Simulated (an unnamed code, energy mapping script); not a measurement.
**SrCoO2 in a distorted infinite layer structure: J from the energies of magnetic orders**

Wanted: the magnetic order of SrCoO2 in a distorted infinite layer structure, its couplings and an estimate of its ordering temperature, by PBE+U (5.6 eV).

Calculated with the unnamed code; PBE with U = 5.6 eV on Co d, ortho-atomic projectors; plane waves, U on orthogonalised atomic orbitals unless named otherwise, collinear spin, no spin–orbit coupling.

## (1) The structure

Symmetry: Cmmm, No. 65, orthorhombic system. The conventional cell has a = 5.515 Å, b = 5.620 Å, c = 3.415 Å, α = 90.00°, β = 90.00°, γ = 90.00°. Nearest to Sr lie 8 O at 2.61 Å. Nearest to Co lie 4 O at 1.97 Å. Nearest to O lie 2 Co at 1.97 Å and 4 Sr at 2.61 Å. infinite layer prototype, lattice guessed from radii. Farther neighbours and most contacts between anions are not listed.

This cell was built for the study (infinite layer prototype, lattice guessed from radii), not taken from an experiment; the compound need not form in this structure.

The cell was relaxed beforehand in the unnamed code under PBEsol with U = 3.5 eV on Co d, ortho-atomic projectors, from parallel moments.

The U corrects the self-interaction that lets semilocal functionals spread d and f electrons too far. Its value here is typed, not computed.

## (2) One set of occupation matrices for all orders

A corrected shell can settle in several orbital fillings. One parallel run, with an occupation width a fifth wider than the orders use, therefore is to supply the occupation matrices. All orders start from them.

Contents of input.yaml:

```yaml
crystal:
  lattice:
    - [3.937063853, 0.037176496, 0.0]
    - [0.037176496, 3.937063853, 0.0]
    - [0.0, 0.0, 3.415201044]
  atoms:
    - { symbol: Sr, position: [0.5, 0.5, 0.5] }
    - { symbol: Co, position: [0.0, 0.0, 0.0], spin: 3.0 }
    - { symbol: O, position: [0.5, 0.0, 0.0] }
    - { symbol: O, position: [0.0, 0.5, 0.0] }
magnetization:
  spin_polarized: true
kpoints:
  mp_grid: { grid: [10, 10, 11] }
hamiltonian:
  xc: pbe
  hubbard:
    sites: [{ species: Co, l: d, u_eff: 5.6 }]
    projectors: ortho-atomic
scf:
  occupations: { method: fermi_dirac, width: 0.06 }
output:
  eigenvalues: true
```

On the command line:

```sh
$ dft run input.yaml --threads 4 --pin off --max-ram 8192MiB --backend cpu --events-out ev --progress --plain --runs-dir out
```

Numbers of over 12 decimals in the logs are rounded to 6 here.

The log of the run:

```text
Engine: dft, aarch64-unknown-linux-gnu
Pseudopotentials: kind: paw
Pseudopotential: Sr, paw, valence charge 10, recommended cutoff 420 eV (normal), Sr.paw
Pseudopotential: Co, paw, valence charge 17, recommended cutoff 420 eV (normal), Co.paw
Pseudopotential: O, paw, valence charge 6, recommended cutoff 420 eV (normal), O.paw
Functional definition: PBE
  parameter kappa = 0.804
  parameter beta = 0.066725
  exchange = pbe_x(kappa = kappa, mu = beta*pi^2/3)
  correlation = pbe_c(beta = beta)
Crystal: 4 atoms, lattice volume = 52.933 Å³
Basis set: ecut = 420 eV, 1051 PW (Γ)
Bands: 26, of which v1, the nominal top of the filled ones, is band 20 counted from 1 (19 counted from 0)
Symmetry: 8 space group operations
Space group: Cmmm (ITA 65), of the structure as read, at distance tolerance 3.8e-5 Å
Magnetic group: BNS 65.481 (UNI 579), of the structure as read, at distance tolerance 3.8e-5 Å
k-points: 186 of 1100
Non-local potential: Sr, projectors of the file, l = 0: 3, l = 1: 2, l = 2: 2
Non-local potential: Co, projectors of the file, l = 0: 3, l = 1: 2, l = 2: 3, l = 3: 1
Non-local potential: O, projectors of the file, l = 0: 2, l = 1: 2, l = 2: 1
PAW form: soft (Blöchl's): semilocal exchange-correlation on the pseudo side does not see the compensation charge
PAW one-centre angular grid: Sr, 110 points (default); XC on 64 Gauss nodes
PAW one-centre angular grid: Co, 590 points (default); XC on 64 Gauss nodes
PAW one-centre angular grid: O, 110 points (default); XC on 64 Gauss nodes
Initial density: superposition of atomic densities (chi_scale 0.1, normalization cell, long waves kept (reshape's long-wave potential 0.00 eV rms))
Starting moments: Σ|m| = 3 μB on 1 of 4 sites
Initial wavefunctions: pseudopotential atomic-orbital guess
Functional: x = pbe(κ = 0.804, μ = 0.219515), c = pbe(β = 0.066725)
SCF iter   1: F=—  HF=-9804.424338 eV  |F-HF|=—  |Δ(HF+E_count)|=         —  Δρ=1.19e-1 (↑4.37e-2 ↓1.19e-1)  dr2=9.46e0  dr2_m=1.06e0  M=2.419 μB ∫|m|=2.517 μB  β_m=0.30  ethr=3.10e-3  ⟨swp⟩=7.0  Hψ=49968  notcnv=0
preconditioner: auto → Kerker (q_TF=auto, 2.593 Å⁻¹)  [metal: Δε(μ)=0.003 eV  Ē_g=13.064 eV  σ=0.060 eV  W_gap=0.01  n_scr=18 (ndim 8)  ℏωp=27.5 eV  f_vac=0.000  D(μ)=2.34/eV (n_scr^D=18)]
spin=Collinear: Kerker preconditioning applied to the charge; magnetization (m = ρ↑ − ρ↓) channel mixes plain (no charge-response kernel on spin).
SCF iter   2: F=—  HF=-9803.802644 eV  |F-HF|=—  |Δ(HF+E_count)|=   6.22e-1  Δρ=4.97e-2 (↑1.95e-2 ↓4.97e-2)  dr2=1.10e0  dr2_m=2.69e-1  M=2.718 μB ∫|m|=2.931 μB  β_m=1.00  ethr=3.10e-3  ⟨swp⟩=2.7  Hψ=22376  notcnv=0  defer=375
[...]
SCF 1 converged in 24 iterations: F = -9805.356081 eV  dr2 = 6.67e-8
[...]
Symmetry: 4 space group operations
k-points: 306 of 1100
[...]
Starting moments: Σ|m| = 3 μB on 1 of 4 sites; this step starts from the density that it was given
[...]
spin=Collinear: Kerker preconditioning applied to the charge; magnetization (m = ρ↑ − ρ↓) channel mixes plain (no charge-response kernel on spin).
[...]
an SCF along what the orbitals of the run's state read of its open shells (or to have them read: on a GPU, or by another smearing), with 4 of the crystal's symmetry operations given up (306 k-points in place of 186), reached no lower state that the run goes on to. This is no proof of a minimum
[...]
spin=Collinear: Kerker preconditioning applied to the charge; magnetization (m = ρ↑ − ρ↓) channel mixes plain (no charge-response kernel on spin).
[...]
an SCF along what the orbitals of the run's state read of its open shells (or to have them read: on a GPU, or by another smearing), with 4 of the crystal's symmetry operations given up (306 k-points in place of 186), reached no lower state that the run goes on to. This is no proof of a minimum
SCF converged after 24 iterations
Magnetization: 2.9642 μB (20.9821 up, 18.0179 down)
Absolute magnetization: 2.9929 μB (∫|ρ↑−ρ↓|, with the PAW one-centre terms)
Spin contamination: 0.0200 ħ² per cell (⟨S²⟩ above its minimum at these occupations)
Per-site moments (μB) at R_I (Å): [(-0.00107304, 1.074985), (2.485942, 0.812056), (0.111407, 0.812056), (0.111407, 0.812056)]
Free energy (F): -9805.356081 eV
Harris-Foulkes:  -9805.356081 eV  (|F-HF|=2.23e-9)
Internal energy: -9805.352453 eV  (E = F + TS)
E sigma→0 (E₀):  -9805.354267 eV
Entropy (-TS):   -0.003628 eV (-0.907 meV/atom)
Fermi energy:    11.720437 eV
--- Per-component energies (eV) ---
  E_band       = -425.616302
  E_kinetic    = 1044.243094
  E_local      = -5066.265245  (includes V_loc(G=0)·N_el)
  E_nonlocal   = 760.176162
  E_hartree    = 2004.840995
  E_xc         = -479.440561
  E_vxc        = -554.868191  (∫ρ·V_xc dr)
  E_hubbard    = 1.163837  (on-site DFT+U / exact-exchange correction)
  E_vhub       = -18.037459  (the Hubbard potential's part of the band-sum identity)
  E_paw        = -4527.167712  (= ΣΔE_a)
  E_vpaw       = -600.553154  (= ΣTr[D̂ρ^β])
  E_aug_tail   = 0.005037  (compensation charges beyond the density's cutoff)
  E_ewald      = -3542.908060
  E_smearing   = -0.003628  (= −TS)
  E_closure    = 0.000000  (closes the sum)
  Σ components = -9805.356081   (vs F -9805.356081, Δ=0.00e0)
--- Band table (eV; the first three rows and the last of 372) ---
  k-point 0 ↑: bands = [... 16 lower, 6.7344, 8.4448, 9.0483, 9.2725, 9.4302, 11.8491, 15.3223, 16.3785, ... 2 higher]
  k-point 1 ↑: bands = [... 16 lower, 6.7008, 8.2307, 8.9049, 9.2229, 9.3858, 12.0660, 15.5727, 16.6113, ... 2 higher]
  k-point 2 ↑: bands = [... 16 lower, 6.6035, 7.7312, 8.5507, 9.1051, 9.2808, 12.5998, 16.2784, 17.2138, ... 2 higher]
  k-point 185 ↓: bands = [... 16 lower, 9.8293, 10.0858, 11.5477, 13.9232, 14.0648, 15.5959, 17.4229, 17.6244, ... 2 higher]
Occupation matrices written to <dir>
```

Elapsed: 88 s, on 4 threads of Arm Neoverse V1, shared host; peak memory 2.2 GiB; 5.7 min of CPU time.

Numbers from this step:

* final state: ferromagnetic
* electrons in the corrected shells: 7.273 e
* largest moment: 2.486 μB

## (3) Parallel start in cell A (8 atoms)

The parallel order is the zero of energy for this cell and mesh.

Contents of input.yaml:

```yaml
crystal:
  lattice:
    - [-3.937063853, -0.037176496, 0.0]
    - [-0.037176496, -3.937063853, -3.415201044]
    - [-0.037176496, -3.937063853, 3.415201044]
  atoms:
    - { symbol: Sr, position: [0.5, 0.0, 0.5] }
    - { symbol: Sr, position: [0.5, 0.5, 0.0] }
    - { symbol: Co, position: [0.0, 0.5, 0.5], spin: 3.0 }
    - { symbol: Co, position: [0.0, 0.0, 0.0], spin: 3.0 }
    - { symbol: O, position: [0.5, 0.5, 0.5] }
    - { symbol: O, position: [0.5, 0.0, 0.0] }
    - { symbol: O, position: [0.0, 0.25, 0.25] }
    - { symbol: O, position: [0.0, 0.75, 0.75] }
magnetization:
  spin_polarized: true
kpoints:
  mp_grid: { grid: [10, 8, 8] }
hamiltonian:
  xc: pbe
  hubbard:
    sites:
      - { species: Co, l: d, u_eff: 5.6 }
      - { site: 2, l: d, u_eff: 5.6, starting_ns: [{ spin: up, occupation_matrix: co2_major }, { spin: down, occupation_matrix: co2_minor }] }
      - { site: 3, l: d, u_eff: 5.6, starting_ns: [{ spin: up, occupation_matrix: co2_major }, { spin: down, occupation_matrix: co2_minor }] }
    projectors: ortho-atomic
    occupation_matrices:
      co2_major:
        matrix:
          - [0.969, 0.0, 0.0, 0.0, 0.003]
          - [0.0, 0.998, 0.001, 0.0, 0.0]
          - [0.0, 0.001, 0.998, 0.0, 0.0]
          - [0.0, 0.0, 0.0, 0.988, 0.0]
          - [0.003, 0.0, 0.0, 0.0, 0.998]
      co2_minor:
        matrix:
          - [0.718, 0.0, 0.0, 0.0, -0.385]
          - [0.0, 0.524, -0.467, 0.0, 0.0]
          - [0.0, -0.467, 0.524, 0.0, 0.0]
          - [0.0, 0.0, 0.0, 0.237, 0.0]
          - [-0.385, 0.0, 0.0, 0.0, 0.32]
scf:
  occupations: { method: fermi_dirac, width: 0.05 }
output:
  eigenvalues: true
```

The log of the run:

```text
[...]
Crystal: 8 atoms, lattice volume = 105.865 Å³
Basis set: ecut = 420 eV, 2083 PW (Γ)
Bands: 51, of which v1, the nominal top of the filled ones, is band 39 counted from 1 (38 counted from 0)
Symmetry: 8 space group operations
[...]
k-points: 186 of 640
[...]
Starting moments: Σ|m| = 6 μB on 2 of 8 sites
[...]
SCF iter   1: F=—  HF=-19611.281868 eV  |F-HF|=—  |Δ(HF+E_count)|=         —  Δρ=8.12e-2 (↑4.11e-2 ↓8.12e-2)  dr2=8.47e0  dr2_m=9.98e-1  M=5.601 μB ∫|m|=5.616 μB  β_m=0.30  ethr=3.10e-3  ⟨swp⟩=8.5  Hψ=87127  notcnv=0  defer=73
[...]
SCF iter  17: F=-19610.712005 eV  HF=-19610.712005 eV  |F-HF|=1.51e-8  |Δ(HF+E_count)|=   1.34e-7  Δρ=5.12e-6 (↑2.36e-6 ↓5.12e-6)  dr2=2.11e-8  dr2_m=4.54e-9  M=5.930 μB ∫|m|=5.990 μB  ethr=1.28e-10  ⟨swp⟩=10.0  Hψ=77784  notcnv=0
SCF 1 converged in 17 iterations: F = -19610.712005 eV  dr2 = 2.11e-8
[...]
SCF converged after 17 iterations
Magnetization: 5.9295 μB (41.9648 up, 36.0352 down)
Absolute magnetization: 5.9875 μB (∫|ρ↑−ρ↓|, with the PAW one-centre terms)
[...]
Per-site moments (μB) at R_I (Å): [(-0.00113403, 1.074985), (-0.00113403, 1.074985), (2.486329, 0.812056), (2.486329, 0.812056), (0.111780, 0.812056), (0.111780, 0.812056), (0.111760, 0.812056), (0.111760, 0.812056)]
Free energy (F): -19610.712005 eV
[...]
Internal energy: -19610.707205 eV  (E = F + TS)
E sigma→0 (E₀):  -19610.709605 eV
Entropy (-TS):   -0.004800 eV (-0.600 meV/atom)
Fermi energy:    11.722154 eV
[...]
--- Specified on-site occupations, and those of the state reported ---
  electrons in the specified blocks: 14.5480 specified, 14.5469 found
  site 3 (l=d) ↓: largest change of an orbital's occupation 0.0009; electrons 2.3230 specified, 2.3227 found; spectral distance 0.0003
[...]
site 3 (l=d) ↑: largest change of an orbital's occupation 0.0006; electrons 4.9510 specified, 4.9507 found; spectral distance 0.0004
[...]
--- Band table (eV; the first three rows and the last of 372) ---
  k-point 0 ↑: bands = [... 35 lower, 8.4455, 8.5316, 8.7529, 8.9846, 9.0490, 9.2733, 9.4309, 11.8499, ... 8 higher]
  k-point 1 ↑: bands = [... 35 lower, 8.3763, 8.5503, 8.5977, 8.9798, 9.0435, 9.2207, 9.3826, 12.0505, ... 8 higher]
  k-point 2 ↑: bands = [... 35 lower, 8.2292, 8.4154, 8.7026, 8.8173, 9.0783, 9.1229, 9.2967, 12.5656, ... 8 higher]
  k-point 185 ↓: bands = [... 35 lower, 9.8328, 13.1446, 13.4308, 13.4687, 13.6894, 14.1825, 14.4137, 15.5864, ... 8 higher]
Occupation matrices written to <dir>
```

It took 55 s on 4 threads; peak memory 1.6 GiB.

Spin moment in the sphere by atom:

```csv
atom,spin moment in the sphere (μB)
Sr1,0.00
Sr2,0.00
Co3,2.49
Co4,2.49
O5,0.11
O6,0.11
O7,0.11
O8,0.11
```

The run ends ferromagnetic.

## (4) Compensated +− start in cell A (8 atoms)

This order reverses 2 of the 2 neighbours at 3.42 Å, 2 of the 4 neighbours at 3.94 Å and 4 of the 8 neighbours at 5.21 Å, counted for an average magnetic atom.

Edit input.yaml of step 3 so:

```diff
@@ -9,3 +9,3 @@
     - { symbol: Co, position: [0.0, 0.5, 0.5], spin: 3.0 }
-    - { symbol: Co, position: [0.0, 0.0, 0.0], spin: 3.0 }
+    - { symbol: Co, position: [0.0, 0.0, 0.0], spin: -3.0 }
     - { symbol: O, position: [0.5, 0.5, 0.5] }
@@ -24,3 +24,3 @@
       - { site: 2, l: d, u_eff: 5.6, starting_ns: [{ spin: up, occupation_matrix: co2_major }, { spin: down, occupation_matrix: co2_minor }] }
-      - { site: 3, l: d, u_eff: 5.6, starting_ns: [{ spin: up, occupation_matrix: co2_major }, { spin: down, occupation_matrix: co2_minor }] }
+      - { site: 3, l: d, u_eff: 5.6, starting_ns: [{ spin: up, occupation_matrix: co2_minor }, { spin: down, occupation_matrix: co2_major }] }
     projectors: ortho-atomic
```

The log of the run:

```text
[...]
Crystal: 8 atoms, lattice volume = 105.865 Å³
Basis set: ecut = 420 eV, 2083 PW (Γ)
Bands: 51, of which v1, the nominal top of the filled ones, is band 39 counted from 1 (38 counted from 0)
Symmetry: 4 space group operations
[...]
k-points: 186 of 640
[...]
Starting moments: Σ|m| = 6 μB on 2 of 8 sites
Starting magnetic order: antiferromagnet; a translation exchanges its spin sublattices: spin-degenerate at every k-point
[...]
SCF iter   1: F=—  HF=-19611.417463 eV  |F-HF|=—  |Δ(HF+E_count)|=         —  Δρ=6.35e-2 (↑6.35e-2 ↓6.35e-2)  dr2=8.18e0  dr2_m=9.79e-1  M=0.000 μB ∫|m|=5.442 μB  β_m=0.30  ethr=3.10e-3  ⟨swp⟩=8.1  Hψ=43513  notcnv=0  defer=76
[...]
spin=Collinear: Resta preconditioning applied to the charge; magnetization (m = ρ↑ − ρ↓) channel mixes plain (no charge-response kernel on spin).
SCF iter   2: F=—  HF=-19610.624418 eV  |F-HF|=—  |Δ(HF+E_count)|=   7.93e-1  Δρ=3.59e-2 (↑3.59e-2 ↓3.59e-2)  dr2=1.93e0  dr2_m=5.60e-1  M=0.000 μB ∫|m|=5.698 μB  β_m=1.00  ethr=3.10e-3  ⟨swp⟩=3.0  Hψ=18188  notcnv=0  defer=634
[...]
SCF iter  21: F=-19610.849920 eV  HF=-19610.849920 eV  |F-HF|=1.89e-9  |Δ(HF+E_count)|=   2.14e-8  Δρ=1.32e-6 (↑1.32e-6 ↓1.32e-6)  dr2=6.58e-9  dr2_m=4.28e-10  M=0.000 μB ∫|m|=5.709 μB  ethr=1.28e-10  ⟨swp⟩=9.9  Hψ=40854  notcnv=0
SCF 1 converged in 21 iterations: F = -19610.849920 eV  dr2 = 6.58e-9
[...]
SCF converged after 21 iterations
Magnetization: 0.0000 μB (39.0000 up, 39.0000 down)
Absolute magnetization: 5.7068 μB (∫|ρ↑−ρ↓|, with the PAW one-centre terms)
[...]
Per-site moments (μB) at R_I (Å): [(2.7790106104863817e-16, 1.074985), (-2.7790106104863817e-16, 1.074985), (2.454493, 0.812056), (-2.454493, 0.812056), (0.101324, 0.812056), (-0.101324, 0.812056), (7.154973066635834e-17, 0.812056), (-7.740349285979072e-17, 0.812056)]
Free energy (F): -19610.849920 eV
[...]
Internal energy: -19610.849892 eV  (E = F + TS)
E sigma→0 (E₀):  -19610.849906 eV
Entropy (-TS):   -0.000028 eV (-0.003 meV/atom)
Fermi energy:    11.163206 eV
[...]
--- Specified on-site occupations, and those of the state reported ---
  electrons in the specified blocks: 14.5480 specified, 14.5895 found
[...]
--- Band table (eV; the first three rows and the last of 372) ---
  k-point 0 ↑: bands = [... 35 lower, 8.8238, 9.1213, 9.3635, 9.5284, 11.8033, 13.0245, 13.4794, 13.6169, ... 8 higher]
  k-point 1 ↑: bands = [... 35 lower, 8.8600, 9.0491, 9.3171, 9.4713, 11.9751, 13.0017, 13.4723, 13.6091, ... 8 higher]
  k-point 2 ↑: bands = [... 35 lower, 8.8736, 8.9140, 9.2336, 9.3703, 12.3658, 12.9814, 13.4710, 13.6496, ... 8 higher]
  k-point 185 ↓: bands = [... 35 lower, 8.8371, 9.5671, 9.7309, 10.3317, 13.4761, 13.8542, 14.3226, 14.7260, ... 8 higher]
Occupation matrices written to <dir>
```

The job ended after 34 s (4 threads; peak memory 1.6 GiB).

Spin moment in the sphere by atom:

```csv
atom,spin moment in the sphere (μB)
Sr1,0.00
Sr2,0.00
Co3,2.45
Co4,-2.45
O5,0.10
O6,-0.10
O7,0.00
O8,0.00
```

The run ends antiferromagnetic, 70.15 meV a magnetic atom below the parallel order of its cell.

## (5) Run 3 (parallel; cell B, 8 atoms)

The parallel order again, as the reference for this cell.

This run holds the same structure in another cell (a 3.937 → 3.415 Å, b 5.212 → 3.937 Å, c 5.212 → 7.874 Å, α 81.9 → 91.1°, β 89.2 → 90.0°, γ 89.2 → 90.0°).

Contents of input.yaml:

```yaml
crystal:
  lattice:
    - [0.0, 0.0, -3.415201044]
    - [3.937063853, 0.037176496, 0.0]
    - [-0.074352992, -7.874127706, 0.0]
  atoms:
    - { symbol: Sr, position: [0.5, 0.5, 0.25] }
    - { symbol: Sr, position: [0.5, 0.5, 0.75] }
    - { symbol: Co, position: [0.0, 0.0, 0.5], spin: 3.0 }
    - { symbol: Co, position: [0.0, 0.0, 0.0], spin: 3.0 }
    - { symbol: O, position: [0.0, 0.5, 0.5] }
    - { symbol: O, position: [0.0, 0.5, 0.0] }
    - { symbol: O, position: [0.0, 0.0, 0.25] }
    - { symbol: O, position: [0.0, 0.0, 0.75] }
magnetization:
  spin_polarized: true
kpoints:
  mp_grid: { grid: [11, 10, 5] }
hamiltonian:
  xc: pbe
  hubbard:
    sites:
      - { species: Co, l: d, u_eff: 5.6 }
      - { site: 2, l: d, u_eff: 5.6, starting_ns: [{ spin: up, occupation_matrix: co2_major }, { spin: down, occupation_matrix: co2_minor }] }
      - { site: 3, l: d, u_eff: 5.6, starting_ns: [{ spin: up, occupation_matrix: co2_major }, { spin: down, occupation_matrix: co2_minor }] }
    projectors: ortho-atomic
    occupation_matrices:
      co2_major:
        matrix:
          - [0.969, 0.0, 0.0, 0.0, 0.003]
          - [0.0, 0.998, 0.001, 0.0, 0.0]
          - [0.0, 0.001, 0.998, 0.0, 0.0]
          - [0.0, 0.0, 0.0, 0.988, 0.0]
          - [0.003, 0.0, 0.0, 0.0, 0.998]
      co2_minor:
        matrix:
          - [0.718, 0.0, 0.0, 0.0, -0.385]
          - [0.0, 0.524, -0.467, 0.0, 0.0]
          - [0.0, -0.467, 0.524, 0.0, 0.0]
          - [0.0, 0.0, 0.0, 0.237, 0.0]
          - [-0.385, 0.0, 0.0, 0.0, 0.32]
scf:
  occupations: { method: fermi_dirac, width: 0.05 }
output:
  eigenvalues: true
```

The log of the run:

```text
[...]
Crystal: 8 atoms, lattice volume = 105.865 Å³
Basis set: ecut = 420 eV, 2095 PW (Γ)
Bands: 51, of which v1, the nominal top of the filled ones, is band 39 counted from 1 (38 counted from 0)
Symmetry: 8 space group operations
[...]
k-points: 156 of 550
[...]
Starting moments: Σ|m| = 6 μB on 2 of 8 sites
[...]
k-point 0 ↑: bands = [... 35 lower, 8.2831, 8.4453, 9.0488, 9.2730, 9.3577, 9.4306, 9.5117, 11.8489, ... 8 higher]
  k-point 1 ↑: bands = [... 35 lower, 8.3106, 8.4489, 9.0562, 9.1582, 9.3552, 9.3763, 9.4512, 12.0943, ... 8 higher]
  k-point 2 ↑: bands = [... 35 lower, 8.4000, 8.4789, 8.8164, 9.1351, 9.2986, 9.3510, 9.3532, 12.7128, ... 8 higher]
  k-point 155 ↓: bands = [... 35 lower, 9.6256, 12.2153, 12.8015, 13.7114, 13.8097, 14.0566, 14.0785, 14.3376, ... 8 higher]
Occupation matrices written to <dir>
[key lines of the parts left out:]
SCF converged after 17 iterations
Magnetization: 5.9318 μB (41.9659 up, 36.0341 down)
Free energy (F): -19610.711020 eV
Fermi energy:    11.718557 eV
```

Elapsed: 44 s, on 4 threads; peak memory 1.4 GiB.

The run ends ferromagnetic. For each magnetic atom its energy differs from the parallel run of the first cell by 0.63 meV, an error that one common reference would have brought in.

(Continued in part 2 of 2.)

[Logs and program files are shortened in this print: banners, set-up blocks, solver, clock and traceback lines can be left out without a mark of their own.]

[Logs are printed without paths, hosts, clocks, repeated set-up lines and the standing remarks that a program may print on its own settings, such as how far it seeks lower states.]

[Hosts, paths, dates, database ids (printed as entryN), source tags and the programs' standing remarks are cut or masked in the printed files.]

[Where a cell is said to come from a database of computed structures, the database is the Materials Project.]
